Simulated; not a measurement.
# AlP in GaP: predicting the transmission of holes through a thicker layer

How it was computed: unnamed code, plane waves with PAW datasets, PBE. A layer of AlP (zinc blende 001) is set into GaP (zinc blende 001), which serves as both leads, on a net of side 3.896 Å (strains of 0.0 % for the lead and 0.0 % for the layer, against typed lattice constants near PBE's), with spacings from relaxations of each crystal; the joins are as laid, not relaxed. T is the transmission of one spin for holes 0.15 eV into the lead's valence band (from the first grid energy with a channel), at the zone centre across the current, summed over the channels open there; d is the cell's length less the lead's stretch. The valence offset, layer less lead, is −0.49 eV between the band edges, whatever their valley.

What is known so far:

```
 stack (planes)  d (Å)       T
 GaP 14 / AlP 2   2.74    2.44
 GaP 14 / AlP 4   5.50    1.33
 GaP 14 / AlP 6   8.25   0.706
 GaP 14 / AlP 8  11.00   0.367
GaP 14 / AlP 10  13.75    0.19
GaP 14 / AlP 12  16.50  0.0994
GaP 14 / AlP 14  19.26  0.0522
```

Q: A further stack, GaP 14 / AlP 16, has d = 22.01 Å. Fit T ∝ exp(−βd) to the rows shown and predict its T.

**Worked fit.** Take y = ln T: 0.89, 0.29, −0.35, −1.00, −1.66, −2.31 and −2.95. The means are d = 11.00 Å and y = −1.01; Σ(Δd Δy) = −49.62 and Σ(Δd)² = 212.08, so the slope is −0.234 Å⁻¹ (β = 0.234 Å⁻¹). At d = 22.01 Å, y = −1.01 − 0.234 × 11.01 = −3.59, or T = 0.0276.

What the calculation gave: The run gave T = 0.0276. The prediction is 1 times that, a miss under 10 %.

Caveats: The energy is tied to a grid of 0.06 eV, and to each cell's own Fermi level, so its depth in the band drifts by up to a step between stacks, which bends ln T. Semilocal functionals make gaps too small, often by an eV or more, which enters masses, offsets and β. No spin-orbit coupling. Series are chosen for lead steps under 40 meV (30 for wells), a barrier that blocks and a steady trend in the rows shown; the data set holds 236 series of this kind, and not all pass.

Wall times in the study that this comes from, which may hold more runs than are used here (PBE), all on 8 threads of Arm Neoverse V2, shared host:

| run | formula | atoms | k-mesh | cutoff | runs | wall time |
| --- | --- | --- | --- | --- | --- | --- |
| cell relaxation | GaP; AlP | 4 | 6×6×4 | 420 eV | 2 | 1.1 to 1.7 s each |
| SCF and bands | GaP; AlP | 4 | 6×6×6 | 420 eV | 2 | 2.3 to 3.4 s each |
| SCF and transmission | various | 16 to 30 | 6×6×1 | 420 eV | 8 | 9.7 to 32 s each |
| SCF, transmission and DOS | Al8Ga7P15 | 30 | 6×6×1 | 420 eV | 1 | 34 s |
| align-bands (post-processing) | Al8Ga7P15 | 30 | – | – | 1 | 0.07 s |
| relaxation of atoms | Al8Ga7P15 | 30 | 6×6×1 | 420 eV | 1 | 28 s |

[Logs are printed without paths, hosts, clocks, repeated set-up lines and the standing remarks that a program may print on its own settings, such as how far it seeks lower states.]
